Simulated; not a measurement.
## From PBE to G0W0: CaI2 (2H monolayer)

Aim: the quasiparticle gap of CaI2 (2H monolayer), starting from PBE.

Program: an electronic-structure code. Level of theory: PBE, then G0W0 on it, plane waves, PAW. Results are calculated unless marked as measured.

## Step 1: Set-up

The cell holds 3 atoms: 1 Ca and 2 I. Cell: a = 4.078 Å, b = 4.078 Å, c = 35.200 Å, α = 90.0°, β = 90.0°, γ = 120.0°. Vacuum lies along c.

The start is a generated structure, not a measured one. Spin-orbit coupling is left out unless a step names it. The default PAW set here is soft_2. Its files were made with PBE. The Coulomb interaction is cut off across the vacuum.

## Step 2: Relaxing the structure

The structure is relaxed first.

This step: DFT, PBE, plane waves, PAW.

Contents of input.yaml:

```yaml
crystal:
  lattice:
    - [4.07751534, 0.0, 0.0]
    - [-2.03875767, 3.5312318688, 0.0]
    - [0.0, 0.0, 35.2]
  atoms:
    - { symbol: Ca, position: [0.3333333333, 0.6666666667, 0.5] }
    - { symbol: I, position: [0.6666666667, 0.3333333333, 0.5565510807] }
    - { symbol: I, position: [0.6666666667, 0.3333333333, 0.4434489193] }
  periodic: [true, true, false]
kpoints:
  mp_grid: { grid: [6, 6, 1] }
hamiltonian:
  xc: pbe
scf:
  occupations: { method: fermi_dirac, width: 0.02 }
relax:
  f_tol: 0.01
  max_steps: 100
  cell: {}
output:
  write_density: true
  write_potential: true
  elf: true
  volumetric_format: npy
```

Launch:

```
dft run input.yaml --threads 4 --pin off --max-ram 13824MiB --backend cpu --events-out ev --progress --plain --runs-dir out
```

Numbers of over 12 decimals in the logs are rounded to 6 here.

What it wrote:

```text
Engine: dft, aarch64-unknown-linux-gnu
Pseudopotentials: kind: paw
Pseudopotential: Ca, paw, valence charge 10, recommended cutoff 420 eV (normal), Ca.paw
Pseudopotential: I, paw, valence charge 17, recommended cutoff 420 eV (normal), I.paw
Functional definition: PBE
  parameter kappa = 0.804
  parameter beta = 0.066725
  exchange = pbe_x(kappa = kappa, mu = beta*pi^2/3)
  correlation = pbe_c(beta = beta)
Crystal: 3 atoms, lattice volume = 506.833 Å³
Basis set: ecut = 420 eV, 9885 PW (Γ), exchange–correlation on 60×60×480 points (8 copies of the dense FFT grid, shifted against one another)
Bands: 27, of which v1, the nominal top of the filled ones, is band 22 counted from 1 (21 counted from 0)
Symmetry: 12 space group operations
Space group: P-6m2 (ITA 187), of the structure as read, at distance tolerance 8.0e-5 Å
k-points: 7 of 36 (time reversal used)
Non-local potential: Ca, projectors of the file, l = 0: 3, l = 1: 2, l = 2: 2
Non-local potential: I, projectors of the file, l = 0: 2, l = 1: 2, l = 2: 2, l = 3: 2
PAW form: soft (Blöchl's): semilocal exchange-correlation on the pseudo side does not see the compensation charge
PAW one-centre angular grid: Ca, 110 points (default); XC on 64 Gauss nodes
PAW one-centre angular grid: I, 590 points (default); XC on 64 Gauss nodes
Initial density: superposition of atomic densities (neutral atoms: chi_scale 0, normalization atom), corrected by the library's trained network
Initial wavefunctions: pseudopotential atomic-orbital guess
Functional: x = pbe(κ = 0.804, μ = 0.219515), c = pbe(β = 0.066725)
SCF iter   1: F=—  HF=-16847.103537 eV  |F-HF|=—  |Δ(HF+E_count)|=         —  Δρ=7.74e-4  dr2=1.15e-2  ethr=1.77e-3  ⟨swp⟩=23.6  Hψ=1839  notcnv=0
preconditioner: auto → Resta (q_TF=auto, 1.815 Å⁻¹)  ε∞=1.6  [insulator: Δε(μ)=2.728 eV  Ē_g=8.768 eV  σ=0.020 eV  W_gap=1.00  n_scr=50 (ndim 8)  ℏωp=6.6 eV  f_vac=0.773  D(μ)=0.00/eV (n_scr^D=0)  ε∞_Penn≈1.6  vacuum switching on, ρ_ref=5.6e-3 e/Å³]
SCF iter   2: F=—  HF=-16847.103441 eV  |F-HF|=—  |Δ(HF+E_count)|=   9.66e-5  Δρ=4.12e-4  dr2=3.21e-3  ethr=2.62e-5  ⟨swp⟩=5.3  Hψ=545  notcnv=0  defer=8
SCF iter   3: F=—  HF=-16847.103150 eV  |F-HF|=—  |Δ(HF+E_count)|=   2.91e-4  Δρ=1.97e-4  dr2=2.50e-4  ethr=7.30e-6  ⟨swp⟩=3.7  Hψ=364  notcnv=0  defer=7
SCF iter   4: F=—  HF=-16847.104030 eV  |F-HF|=—  |Δ(HF+E_count)|=   8.80e-4  Δρ=3.41e-5  dr2=8.80e-6  ethr=5.68e-7  ⟨swp⟩=3.4  Hψ=342  notcnv=0  defer=7
SCF iter   5: F=—  HF=-16847.104088 eV  |F-HF|=—  |Δ(HF+E_count)|=   5.80e-5  Δρ=8.21e-6  dr2=3.48e-7  ethr=2.00e-8  ⟨swp⟩=3.6  Hψ=411  notcnv=0  defer=7
SCF iter   6: F=-16847.104089 eV  HF=-16847.104089 eV  |F-HF|=1.65e-7  |Δ(HF+E_count)|=   9.20e-7  Δρ=2.17e-6  dr2=2.96e-8  ethr=2.27e-10  ⟨swp⟩=13.9  Hψ=1540  notcnv=0
SCF 1 converged in 6 iterations: F = -16847.104089 eV  dr2 = 2.96e-8
  greatest PAW one-centre occupation: 0.999 electrons in one spin orbital (limit 2), on the I atom at site 2 (counted from 0), in its partial waves of l = 2
relax step   1: F+E_penalty+E_count = -16847.10408934 eV  Δ(F+E_penalty+E_count) = +0.000e0 eV  max|allowed force component| = 1.642e-1 eV/Å  Δτ_max = 0.0000 Å  P = +3.260 N/m  Ω = 506.833 Å³  fix = [c, alpha, beta]  reactions: c +0.000 N/m  (6 SCF iters, dr2 threshold 1.00e-7 eV, accepted)
[...]
relax step   2: F+E_penalty+E_count = -16847.24681024 eV  Δ(F+E_penalty+E_count) = -1.427e-1 eV  max|allowed force component| = 1.061e-1 eV/Å  Δτ_max = 0.0285 Å  P = +1.482 N/m  Ω = 543.501 Å³  energy of the carried Pulay correction = -6.435e-4 eV  fix = [c, alpha, beta]  reactions: c +0.000 N/m  (6 SCF iters, dr2 threshold 3.00e-7 eV, accepted)
[...]
relax step   3: F+E_penalty+E_count = -16847.29225614 eV  Δ(F+E_penalty+E_count) = -4.545e-2 eV  max|allowed force component| = 5.507e-2 eV/Å  Δτ_max = 0.0022 Å  P = +0.218 N/m  Ω = 574.996 Å³  energy of the carried Pulay correction = -1.161e-3 eV  fix = [c, alpha, beta]  reactions: c +0.000 N/m  (6 SCF iters, dr2 threshold 3.00e-7 eV, accepted)
[...]
relax step   4: F+E_penalty+E_count = -16847.29198757 eV  Δ(F+E_penalty+E_count) = +2.686e-4 eV  max|allowed force component| = 1.162e-1 eV/Å  Δτ_max = 0.0438 Å  P = +0.018 N/m  Ω = 587.158 Å³  energy of the carried Pulay correction = -1.354e-3 eV  fix = [c, alpha, beta]  (5 SCF iters, dr2 threshold 1.90e-7 eV, rejected (line search))
[...]
relax step   5: F+E_penalty+E_count = -16847.29467804 eV  Δ(F+E_penalty+E_count) = -2.422e-3 eV  max|allowed force component| = 5.787e-3 eV/Å  Δτ_max = 0.0150 Å  P = +0.086 N/m  Ω = 580.961 Å³  energy of the carried Pulay correction = -1.256e-3 eV  fix = [c, alpha, beta]  reactions: c +0.000 N/m  (9 SCF iters, accepted)
[...]
relax step   6: F+E_penalty+E_count = -16847.29488658 eV  Δ(F+E_penalty+E_count) = -2.085e-4 eV  max|allowed force component| = 8.155e-4 eV/Å  Δτ_max = 0.0038 Å  P = +0.003 N/m  Ω = 583.990 Å³  energy of the carried Pulay correction = -1.304e-3 eV  fix = [c, alpha, beta]  reactions: c +0.000 N/m  (6 SCF iters, dr2 threshold 9.39e-9 eV, accepted)
[...]
relax step   7: F+E_penalty+E_count = -16847.29617647 eV  Δ(F+E_penalty+E_count) = -1.290e-3 eV  max|allowed force component| = 8.232e-4 eV/Å  Δτ_max = 0.0000 Å  P = +0.014 N/m  Ω = 583.990 Å³  fix = [c, alpha, beta]  reactions: c +0.000 N/m  stress off target by 1.36e-2 N/m on what of the cell is left free  SCF on the basis re-selected at this cell (its energy is not comparable with the rows above)  (9 SCF iters)
basis re-selected at this cell: Δ(F+E_penalty+E_count) = -1.290e-3 eV, ΔP = +0.011 N/m vs the last step (what re-selecting the basis moved, of the pressure what is left beyond the Pulay correction that the steps carried, after the strain that the cell walked since its last selection, with what the two solves' SCF thresholds leave and, on support functions, any second-order correction that the steps lacked; it is no m [...]
SCF converged after 9 iterations
Free energy (F): -16847.296176 eV
Harris-Foulkes:  -16847.296176 eV  (|F-HF|=3.64e-11)
Internal energy: -16847.296176 eV  (E = F + TS)
E sigma→0 (E₀):  -16847.296176 eV
Fermi energy:    -5.070662 eV
--- Per-component energies (eV) ---
  E_band       = -1420.772558
  E_kinetic    = 654.503204
  E_local      = -76173.341516  (includes V_loc(G=0)·N_el)
  E_nonlocal   = -117.445530
  E_hartree    = 37771.447307
  E_xc         = -393.244110
  E_vxc        = -428.158353  (∫ρ·V_xc dr)
  E_paw        = -10491.716494  (= ΣΔE_a)
  E_vpaw       = -899.224887  (= ΣTr[D̂ρ^β])
  E_aug_tail   = -0.000028  (compensation charges beyond the density's cutoff)
  E_ewald      = 31902.500991
  E_smearing   = -0.000000  (= −TS)
  E_closure    = 0.000000  (closes the sum)
  Σ components = -16847.296176   (vs F -16847.296176, Δ=0.00e0)
--- Forces (eV/Å), atoms counted from 1 ---
  atom   1  Ca    -0.00000000     0.00000000    -0.00000000
  atom   2  I     -0.00000000     0.00000000     0.00082320
  atom   3  I     -0.00000000     0.00000000    -0.00082320
  max |Σ_I F_I| component: 3.35e-17 eV/Å
--- 2D stress c σ (N/m, compression-positive) ---
        0.013573      -0.000000       0.000000
       -0.000000       0.013573       0.000000
        0.000000       0.000000       0.000000
  P = ½ c Tr σ = 0.0136 N/m
--- Band table (eV; the first three rows and the last of 7) ---
  k-point 0: bands = [... 18 lower, -7.0346, -7.0346, -6.7263, -6.7263, -2.5416, -2.3895, -1.8879, -1.8879, ... 1 higher]
  k-point 1: bands = [... 18 lower, -7.2755, -7.0988, -7.0003, -6.8871, -2.7342, -1.8292, -1.8019, -1.7869, ... 1 higher]
  k-point 2: bands = [... 18 lower, -8.0931, -7.2248, -7.1686, -6.9364, -3.2417, -1.6086, -1.4748, -1.4704, ... 1 higher]
  k-point 6: bands = [... 18 lower, -8.2565, -8.2111, -7.9125, -6.8817, -2.7821, -1.7814, -1.1579, -1.0192, ... 1 higher]
--- Relaxed structure (6 steps of the walk, 5 accepted, 1 SCFs on fresh bases) ---
  F+E_penalty+E_count = -16847.29617647 eV   max|allowed force component| = 8.232e-4 eV/Å   (the final SCF, on the basis selected at the relaxed cell)
  cell:  # Å, volume = 583.9898 Å³
    - [4.376894, 0, 0.0]
    - [-2.188447, 3.790501, 0.0]
    - [0.0, 0.0, 35.2]
  atoms:
    - { symbol: Ca, position: [0.333333, 0.666667, 0.5] }
    - { symbol: I, position: [0.666667, 0.333333, 0.555272] }
    - { symbol: I, position: [0.666667, 0.333333, 0.444728] }
```

Elapsed: 17 s, on 4 threads of Arm Neoverse V1, shared host; peak memory 0.83 GiB; 63 s of CPU time.

The steps of the relaxation:

```
step  energy less that of the first step (eV)  largest force component (eV/Å)  volume (Å³)
   1                                   0.0000                          0.1642       506.83
   2                                  -0.1427                          0.1061       543.50
   3                                  -0.1882                          0.0551       575.00
   4                                  -0.1879                          0.1162       587.16
   5                                  -0.1906                          0.0058       580.96
   6                                  -0.1908                          0.0008       583.99
  7*                                  -0.1921                          0.0008       583.99
```

Relaxation steps marked * repeat the geometry before them on a plane-wave basis chosen anew for their cell, so energy and pressure can jump there. Relaxation step 4 was tried and not accepted.

The run keeps the 12 symmetry operations that it works with, so distortions that break them were not tested.

```
cell as run  before  after  change
      a (Å)   4.078  4.377  +7.3 %
      b (Å)   4.078  4.377  +7.3 %
```

The atoms that moved most (Å, along periodic axes as changes of fractional coordinates times the final cell, across vacuum about the mean position):

```
atom     dx     dy      dz  length
  I3  0.000  0.000   0.045   0.045
  I2  0.000  0.000  -0.045   0.045
```

The relaxed structure:

```
Ca I
1.0
     4.37689    0.00000    0.00000
    -2.18845    3.79050    0.00000
     0.00000    0.00000   35.20000
Ca I
1 2
Cartesian
  0.0000 2.5270 17.6000
  2.1884 1.2635 19.5456
  2.1884 1.2635 15.6544
```

## Step 3: Bands along the symmetry lines

Levels along a band path and on the mesh show where this functional puts the band edges.

The cell differs from the one that the last finished run ended in (c 35.200 → 31.000 Å).

Contents of input.yaml:

```yaml
crystal:
  lattice:
    - [4.3768936051, 0.0, 0.0]
    - [-2.1884468026, 3.7905010517, 0.0]
    - [0.0, 0.0, 31.0]
  atoms:
    - { symbol: Ca, position: [0.3333333333, 0.6666666667, 0.5] }
    - { symbol: I, position: [0.6666666667, 0.3333333333, 0.5627600542] }
    - { symbol: I, position: [0.6666666667, 0.3333333333, 0.4372399458] }
  periodic: [true, true, false]
kpoints:
  mp_grid: { grid: [6, 6, 1] }
  band_path:
    path:
      - [0, 0, 0]
      - [0.5, 0, 0]
      - [0.3333333333333, 0.3333333333333, 0]
      - [0, 0, 0]
    npoints: 10
hamiltonian:
  xc: pbe
scf:
  occupations: { method: fermi_dirac, width: 0.02 }
  n_extra_bands: 5
output:
  eigenvalues: true
  forces: true
  stress: true
  write_density: true
  write_potential: true
  elf: true
  volumetric_format: npy
```

What it wrote:

```text
[...]
Crystal: 3 atoms, lattice volume = 514.309 Å³
Basis set: ecut = 420 eV, 10129 PW (Γ), exchange–correlation on 60×60×432 points (8 copies of the dense FFT grid, shifted against one another)
Bands: 27, of which v1, the nominal top of the filled ones, is band 22 counted from 1 (21 counted from 0)
Symmetry: 12 space group operations
[...]
k-points: 7 of 36 (time reversal used)
[...]
SCF iter   1: F=—  HF=-16847.295615 eV  |F-HF|=—  |Δ(HF+E_count)|=         —  Δρ=7.72e-4  dr2=1.18e-2  ethr=1.77e-3  ⟨swp⟩=21.6  Hψ=1840  notcnv=0
[...]
SCF iter   6: F=-16847.296175 eV  HF=-16847.296175 eV  |F-HF|=1.93e-7  |Δ(HF+E_count)|=   2.07e-7  Δρ=1.97e-6  dr2=2.40e-8  ethr=2.27e-10  ⟨swp⟩=22.6  Hψ=1776  notcnv=0
SCF 1 converged in 6 iterations: F = -16847.296175 eV  dr2 = 2.40e-8
[...]
NSCF: frozen V_eff on 31 k-points
WARN: The output density's exchange-correlation potential varies sharply where the density is thin. Do not read a vacuum level from v_tot or v_xc, or from such a field of the output density. On a cell that repeats whose density bears no net charge and no dipole along the vacuum's axis use v_es (v_loc + v_h of the components); under efield.dipole_correction with no amplitude use v_es + v_field, which holds any externa [...]
SCF converged after 6 iterations
Free energy (F): -16847.296175 eV
[...]
Internal energy: -16847.296175 eV  (E = F + TS)
E sigma→0 (E₀):  -16847.296175 eV
Fermi energy:    -5.070825 eV
[...]
--- Forces (eV/Å), atoms counted from 1 ---
  atom   1  Ca     0.00000000    -0.00000000     0.00000000
  atom   2  I     -0.00000000    -0.00000000     0.00079713
  atom   3  I     -0.00000000    -0.00000000    -0.00079713
  max |Σ_I F_I| component: 2.20e-17 eV/Å
--- 2D stress c σ (N/m, compression-positive) ---
        0.013478      -0.000000       0.000000
       -0.000000       0.013478       0.000000
        0.000000       0.000000       0.000000
  P = ½ c Tr σ = 0.0135 N/m
--- Band table (eV; the first three rows and the last of 7) ---
  k-point 0: bands = [... 18 lower, -7.0348, -7.0348, -6.7265, -6.7265, -2.5417, -2.3897, -1.8881, -1.8881, ... 1 higher]
  k-point 1: bands = [... 18 lower, -7.2757, -7.0991, -7.0005, -6.8873, -2.7344, -1.8294, -1.8021, -1.7871, ... 1 higher]
  k-point 2: bands = [... 18 lower, -8.0934, -7.2250, -7.1689, -6.9366, -3.2418, -1.6088, -1.4750, -1.4705, ... 1 higher]
  k-point 6: bands = [... 18 lower, -8.2567, -8.2113, -7.9127, -6.8819, -2.7822, -1.7816, -1.1581, -1.0194, ... 1 higher]
```

Run time: 8.1 s. Hardware: 4 threads; peak memory 0.8 GiB; 30 s of CPU time.

Reading the cycles: dr2 is the Hartree energy of the density residual (eV), the measure of convergence; HF is the Harris–Foulkes estimate of the energy, which meets the free energy F at convergence.

Numbers from this step:

- filled bands: 22
- gap: 3.319 eV
- valence top at: Γ
- conduction bottom at: M
- least direct gap: 3.488 eV
- cell height: 31 Å
- thickness between outer atoms: 3.891 Å
- ionisation potential (top face): 6.727 eV
- electron affinity (top face): 3.407 eV

Over mesh and path the gap is 3.319 eV, from k = Γ to k = (0.500, 0.000, 0.000). The least direct gap found is 3.488 eV, at k = (0.500, 0.000, 0.000). The program's warnings for this run: xc potential rough in thin density.

The electronic bands at the labelled points (eV, zero at the top of the highest nominally filled band):

```
  point  band 19  band 20  band 21  band 22  band 23  band 24  band 25  band 26
      Γ    -0.31    -0.31     0.00     0.00     4.18     4.34     4.84     4.84
halfway    -0.98    -0.44    -0.31    -0.25     3.71     5.00     5.07     5.08
      M    -1.59    -0.57    -0.56    -0.17     3.32     5.27     5.50     5.55
halfway    -1.56    -0.99    -0.85    -0.16     3.62     5.27     5.55     5.61
      K    -1.53    -1.48    -1.19    -0.16     3.94     4.94     5.57     5.71
halfway    -1.10    -0.62    -0.51    -0.21     3.72     4.92     5.11     5.32
      Γ    -0.31    -0.31     0.00     0.00     4.18     4.34     4.84     4.84
```

ELF in the ca plane at fractional y = 0.333, with atoms of I within 0.2 Å of it. It is the smooth field of the valence electrons, not physical close to the nuclei.

Ten even steps from '0' (0.00) to '9' (0.81), each cell a mean:
```
00000000000001358998999510279989987421000000
00000000000012589987789731488777899742000000
00000000000013699864468831587535799852100000
00000000000014799853347731586333699863100000
00000000000014699853357731587433799853100000
00000000000013689976678831588666899752000000
00000000000002468988899621389888998531000000
00000000000000136788987300148988875310000000
00000000000000001234442000013444321000000000
00000000000000000000110000000110000000000000
00000000000000000112221000001222100000000000
00000000000000023567774100026777643100000000
```
Columns run along c (16.0 Å, from fractional 0.21 to 0.73 of the cell), rows up along a (4.4 Å). Atoms in or near the plane, at fractional coordinates: I at (0.56, 0.67), I at (0.44, 0.67).

Valence density in the ca plane at fractional y = 0.333, with atoms of I within 0.2 Å of it. It is the smooth field of the valence electrons, not physical close to the nuclei.

Ten steps, logarithmic in the rise over the least value, from '0' (0 e/Å³) to '9' (16 e/Å³), each cell a mean:
```
00000000000000000122221100012222110000000000
00000000000000001234432100123444321000000000
00000000000000002368853210124787421000000000
00000000000000012479973211125899631000000000
00000000000000002379963210124898531000000000
00000000000000001346643110123565421000000000
00000000000000001123322100012333210000000000
00000000000000000011111000011111100000000000
00000000000000000000000000000000000000000000
00000000000000000000000000000000000000000000
00000000000000000000000000000000000000000000
00000000000000000011110000001111000000000000
```
Columns run along c (16.0 Å, from fractional 0.21 to 0.73 of the cell), rows up along a (4.4 Å). Atoms in or near the plane, at fractional coordinates: I at (0.56, 0.67), I at (0.44, 0.67).

(Part 1 of 2 ends here.)

[Paths, hosts, dates, memory and timing lines, banners, echoed tables and standing remarks are left out of the program output.]

[Logs are printed without paths, hosts, clocks, repeated set-up lines and the standing remarks that a program may print on its own settings, such as how far it seeks lower states.]

[Runs of the session that timed out or met a known fault of the program may be left out.]

[Cells called generated may have been cut or substituted from an entry of the Crystallography Open Database or the Materials Project.]

[Hosts, paths, dates, database ids (printed as entryN), source tags and the programs' standing remarks are cut or masked in the printed files.]
